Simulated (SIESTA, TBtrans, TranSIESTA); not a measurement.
# Green-function transport: 1,3-propanediamine between two Pd chains (relaxed at zero bias, lead layers held), part 5 of 6

Aim: the current through 1,3-propanediamine between two Pd chains (relaxed at zero bias, lead layers held) as the bias grows, with the potential solved under bias. The current runs along the third cell vector; the first and last atoms are layers of the leads.

SIESTA 5.4.2, TranSIESTA 5.4.2 and TBtrans 5.4.2; PBE, numerical atomic orbitals (DZP), PseudoDojo norm-conserving files converted to PSML; Green functions with half-infinite leads (the session's first sound run).

So far, transmission at the Fermi level: step 5 (transmission at zero bias) 0.0168; step 7 (bias 0.1 V) 0.0173; step 9 (bias 0.2 V) 0.0194; step 11 (bias 0.4 V) 0.0216.

In doubt: a PseudoDojo file used here is known to give poor structures and forces, which bears on pressures, cells, forces and phonons.

## (14) Transmission and current under bias, bias 0.7 V

This step: PBE, numerical atomic orbitals (DZP), PseudoDojo norm-conserving files converted to PSML; open system by non-equilibrium Green functions (TBtrans 5.4.2).

The input, TBT.fdf:

```
TS.Voltage 0.7 eV
%block TBT.k
  1 0 0 0.0
  0 1 0 0.0
  0 0 1 0.0
%endblock TBT.k
%block TBT.Contour.line
  from -2.0125 eV to 2.0125 eV
  delta 0.025 eV
  method mid-rule
%endblock TBT.Contour.line
TBT.T.Bulk true
TBT.DOS.Gf true
TBT.T.Eig 3
TBT.Elecs.Eta 0.0001 eV
TBT.DOS.A true
TBT.Current.Orb true
%include DEV.fdf
```

Started as:

```bash
OMP_NUM_THREADS=1 mpirun -n 4 tbtrans TBT.fdf > main.tbt0.7.out
```

Output:

```text
[set-up: chosen lines alone; mixer, timer, moment and ruler lines and repeats of a warning are left out throughout]
                           *  WELCOME TO TBtrans  *
reinit: Reading from file TBT.fdf
reinit: System Label: DEV
tbt: Number of transport k-points = 1
tbt: Electronic temperature (reference)             =  300.0000 K
tbt: Voltage                                        =    0.7000 Volts
tbt:           >> Electrodes <<
tbt: >> Left
tbt:   Chemical shift                               =    0.350000 eV
tbt:   Electronic temperature                       =  300.000000 K
[...]
tbt:   Electronic temperature                       =  300.000000 K
tbt:   Electrode self-energy imaginary Eta          =  0.1000E-03 eV
ts:              >> TBtrans contour <<
 Left principal cell is perfect!
 Right principal cell is perfect!
Region (19): [A]-device
  [ 4 -- 22 ]
  [ 1 -- 3 ]
  [ 4 -- 5 ]
  [ 23 -- 25 ]
  [ 21 -- 22 ]
Region (4): [TRI] device region
tbt: [memory] sum of electrode and sparse: 1.721 MB
tbt: Estimated file size of DEV.TBT.nc: 15.472 MB
[...]
Currents (ensure entire Fermi function window):
Left -> Right, V [V] / I [A]: 0.700000     V / 0.629821E-06 A
Left -> Right, V [V] / P [W]: 0.700000     V / -.246933E-06 W
```

The job ended after 1.7 s (4 MPI ranks of Arm Neoverse V2, shared host; peak memory 0.24 GiB).

One spin; bias 0.7 V. The transmission by energy, zero at the mean Fermi level:

```csv
energy (eV),transmission
-2.000,6.0e-4
-1.800,0.00119
-1.600,0.00252
-1.400,0.00473
-1.200,0.00646
-1.000,0.00965
-0.800,0.0341
-0.650,0.0405
-0.600,0.0353
-0.400,0.0166
-0.200,0.0554
0.000,0.0293
0.200,0.0145
0.400,0.0128
0.600,0.0113
0.800,0.0102
1.000,0.00997
1.200,0.00994
1.400,0.00976
1.600,0.00918
1.800,0.00803
2.000,0.00623
```

The current is 1.26 μA for both spins, so I/V is 0.0232 G0. TBtrans prints one spin, half of that.

## (15) Comparing the runs

The runs compared:

```csv
bias (V),"current (A, both spins)"
0.1,1.41e-7
0.2,3.09e-7
0.4,7.54e-7
0.7,1.26e-6
```

The runs together. Transmission against energy, zero at the mean Fermi level:

```csv
energy (eV),0.1,0.2,0.4,0.7
-2.0000,4.4e-4,4.5e-4,4.8e-4,6.0e-4
-1.7500,0.00127,0.00129,0.00134,0.00144
-1.5000,0.00456,0.00449,0.00424,0.00353
-1.2500,0.0129,0.0123,0.0104,0.00597
-1.0000,0.0182,0.0155,0.0132,0.00965
-0.7500,0.0128,0.0132,0.0228,0.0312
-0.6500,0.0137,0.0224,0.0341,0.0405
-0.5000,0.0649,0.0300,0.0336,0.0201
-0.4250,0.0711,0.0828,0.0259,0.0180
-0.3250,0.0621,0.0539,0.0459,0.0165
-0.2500,0.0516,0.0427,0.0378,0.0184
-0.2000,0.0357,0.0394,0.0310,0.0554
0.0000,0.0173,0.0194,0.0216,0.0293
0.2500,0.0139,0.0155,0.0134,0.0134
0.5000,0.0102,0.0103,0.0108,0.0139
0.7500,0.00967,0.00970,0.00985,0.0103
1.0000,0.00982,0.00983,0.00986,0.00997
1.2500,0.0101,0.0101,0.0100,0.00992
1.5000,0.00993,0.00990,0.00980,0.00953
1.7500,0.00894,0.00890,0.00876,0.00838
2.0000,0.00682,0.00678,0.00663,0.00623
```

## (16) The I-V curve

This step: PBE, numerical atomic orbitals (DZP), PseudoDojo norm-conserving files converted to PSML; open system by non-equilibrium Green functions (SIESTA post-processed).

The currents of all voltages are gathered, beside the estimate that a fixed zero-bias T(E) would give.

Current through one cell, both spins against bias:

```csv
bias (V),self-consistent (μA),from the zero-bias transmission (μA)
0.000,0,0
0.100,0.141,0.137
0.200,0.309,0.284
0.400,0.754,0.641
0.700,1.26,1.48
```

## (17) The electrode run with other settings

This step: PBE, numerical atomic orbitals (DZP), PseudoDojo norm-conserving files converted to PSML; periodic bulk run (SIESTA 5.4.2).

System of this step: principal layer of the lead. The cell holds 3 atoms: 3 Pd. Its edges and angles: a = 9.490 Å, b = 9.000 Å, c = 6.900 Å, α = 90.0°, β = 90.0°, γ = 90.0°. Vacuum lies along a and b. The structure's axis is c.

The input, ELEC.fdf:

```
SystemLabel ELEC
NumberOfAtoms 3
NumberOfSpecies 4
%block ChemicalSpeciesLabel
  1 46 Pd
  2 1 H
  3 7 N
  4 6 C
%endblock ChemicalSpeciesLabel
LatticeConstant 1.0 Ang
%block LatticeVectors
  9.489744 0.000000 0.000000
  0.000000 9.000000 0.000000
  0.000000 0.000000 6.900000
%endblock LatticeVectors
AtomicCoordinatesFormat Ang
%block AtomicCoordinatesAndAtomicSpecies
  4.744872 4.500000 1.250000 1
  4.744872 4.500000 3.750000 1
  4.744872 4.500000 6.250000 1
%endblock AtomicCoordinatesAndAtomicSpecies
XC.Functional GGA
XC.Authors PBE
PAO.BasisSize DZP
PAO.EnergyShift 0.01 Ry
PAO.SplitNorm 0.15
Mesh.Cutoff 300 Ry
ElectronicTemperature 300 K
Spin non-polarized
MaxSCFIterations 100
SCF.MustConverge true
SCF.DM.Tolerance 0.0001
SCF.H.Tolerance 0.001 eV
SCF.Mixer.Method Pulay
SCF.Mixer.Weight 0.1
SCF.Mixer.History 10
WriteMullikenPop 1
%block kgrid.MonkhorstPack
  1 0 0 0.0
  0 1 0 0.0
  0 0 40 0.0
%endblock kgrid.MonkhorstPack
Diag.ParallelOverK true
TS.HS.Save true
TS.DE.Save true
```

Started as:

```bash
OMP_NUM_THREADS=1 mpirun -n 4 siesta ELEC.fdf > main.v0.lead.out
```

Output:

```text
[set-up: chosen lines alone; mixer, timer, moment and ruler lines and repeats of a warning are left out throughout]
                           *  WELCOME TO SIESTA  *
reinit: Reading from file ELEC.fdf
reinit: System Label: ELEC
Semicore shell(s) with  8 electrons included in the valence for Pd
%block PAO.Basis                 # Define Basis set
# WARNING: This information might be incomplete!
Pd                    5                    # Species label, number of l-shells
 n=4   0   1                         # n, l, Nzeta
   2.568
   1.000
 n=5   0   2                         # n, l, Nzeta
   7.504      5.540
   1.000      1.000
 n=4   1   1                         # n, l, Nzeta
   2.914
   1.000
 n=5   1   1                         # n, l, Nzeta
   7.504
   1.000
 n=4   2   2                         # n, l, Nzeta
   4.908      3.224
   1.000      1.000
H                     1                    # Species label, number of l-shells
 n=1   0   2 P   1                   # n, l, Nzeta, Polarization, NzetaPol
   5.233      3.529
   1.000      1.000
N                     2                    # Species label, number of l-shells
 n=2   0   2                         # n, l, Nzeta
   3.944      2.617
   1.000      1.000
 n=2   1   2 P   1                   # n, l, Nzeta, Polarization, NzetaPol
   4.781      3.167
   1.000      1.000
C                     2                    # Species label, number of l-shells
 n=2   0   2                         # n, l, Nzeta
   4.484      3.048
   1.000      1.000
 n=2   1   2 P   1                   # n, l, Nzeta, Polarization, NzetaPol
   5.436      3.692
   1.000      1.000
%endblock PAO.Basis
siesta: System type = chain
initatomlists: Number of atoms, orbitals, and projectors:      3    57    54
redata: Spin configuration                          = none
redata: Mesh Cutoff                                 =   300.0000 Ry
redata: Max. number of SCF Iter                     =      100
Total number of electrons:    54.000000
siesta: k-grid: Number of k-points = 21
Attempting to read DM from file... Failed...
InitMesh: MESH = 100 x 96 x 72 = 691200
InitMesh: Mesh cutoff (required, used) =   300.000   300.932 Ry
[...]
iscf     Eharris(eV)        E_KS(eV)     FreeEng(eV)     dDmax    Ef(eV) dHmax(eV)
   scf:    1   -11022.146480   -11042.564658   -11042.582707  0.827274 -4.460654  5.593839
   scf:    2   -11044.438814   -11044.547080   -11044.562354  0.181559 -4.643234  1.358526
   scf:    3   -11044.592993   -11044.577901   -11044.593354  0.010889 -4.663659  0.649626
   scf:    4   -11044.630664   -11044.607636   -11044.623596  0.026517 -4.724727  0.500433
   scf:    5   -11044.565244   -11044.602918   -11044.619126  0.057520 -4.720345  0.642043
   scf:    6   -11044.418882   -11044.575804   -11044.592107  0.052391 -4.737564  0.886162
   scf:    7   -11044.640030   -11044.625066   -11044.641130  0.033285 -4.713190  0.232143
   scf:    8   -11044.609920   -11044.622037   -11044.638287  0.008891 -4.725387  0.312810
   scf:    9   -11044.625759   -11044.626290   -11044.642458  0.007973 -4.718015  0.041294
   scf:   10   -11044.626322   -11044.626314   -11044.642501  0.000599 -4.719207  0.013388
   scf:   11   -11044.626319   -11044.626316   -11044.642500  0.000100 -4.718921  0.015873
   scf:   12   -11044.626331   -11044.626331   -11044.642515  0.000674 -4.718764  0.000887
   scf:   13   -11044.626332   -11044.626332   -11044.642515  0.000022 -4.718762  0.000430
SCF Convergence by DM+H criterion
max |DM_out - DM_in|         :     0.0000222275
max |H_out - H_in|      (eV) :     0.0004302676
SCF cycle converged after 13 iterations
[...]
siesta: E_KS(eV) =           -11044.6263
[...]
Max   21.462375    constrained
[...]
siesta: Final energy (eV):
siesta:  Band Struct. =   -1725.904211
siesta:       Kinetic =    3747.813757
siesta:       Hartree =    9026.782201
siesta:         Edftu =       0.000000
siesta:       Eso     =       0.000000
siesta:    Ext. field =       0.000000
siesta:         Exch. =   -1632.765629
siesta:         Corr. =     -94.851816
siesta:     Bulk bias =       0.000000
siesta:   Exch.-corr. =   -1727.617445
siesta:  Ion-electron =  -22099.007603
siesta:       Ion-ion =       7.402758
siesta:       Ekinion =       0.000000
siesta: D3 dispersion =       0.000000
siesta:         Total =  -11044.626332
siesta:         Fermi =      -4.718762
siesta: Atomic forces (eV/Ang):
siesta:      1   -0.000000   -0.000000   21.380292
siesta:      2   -0.000000    0.000000    0.004212
siesta:      3    0.000000    0.000000  -21.462375
siesta: ----------------------------------------
siesta:    Tot   -0.000000    0.000000   -0.077871
[...]
WARNING: BASIS_ENTHALPY and BASIS_HARRIS_ENTHALPY files are deprecated. They will be removed in future releases.
[...]
Mulliken Atomic Populations:
Atom #   charge [q] valence [e]  Species
     1     0.029095   17.970905  Pd
     2    -0.058462   18.058462  Pd
     3     0.029367   17.970633  Pd
--------------------
 Total     0.000000
[...]
Job completed
Job completed
```

It took 4.1 s on 4 MPI ranks; peak memory 0.79 GiB.

The run finished. A setting was moved off its sound value on purpose, so it serves as a test and not as the result.

The fault put into the input: an electrode period that doesn't match its atoms (period = 6.9).

The electrode cell no longer repeats the junction's end layers, so its self-energy belongs to another crystal; the period must be that of the atoms.

(Part 5 of 6 ends here.)

[Logs are printed without paths, hosts, clocks, repeated set-up lines and the standing remarks that a program may print on its own settings, such as how far it seeks lower states.]

[Hosts, paths, dates, database ids (printed as entryN), source tags and the programs' standing remarks are cut or masked in the printed files.]

[The hand estimate by Mott's formula is printed only where it lies within 25 % of the full integral.]
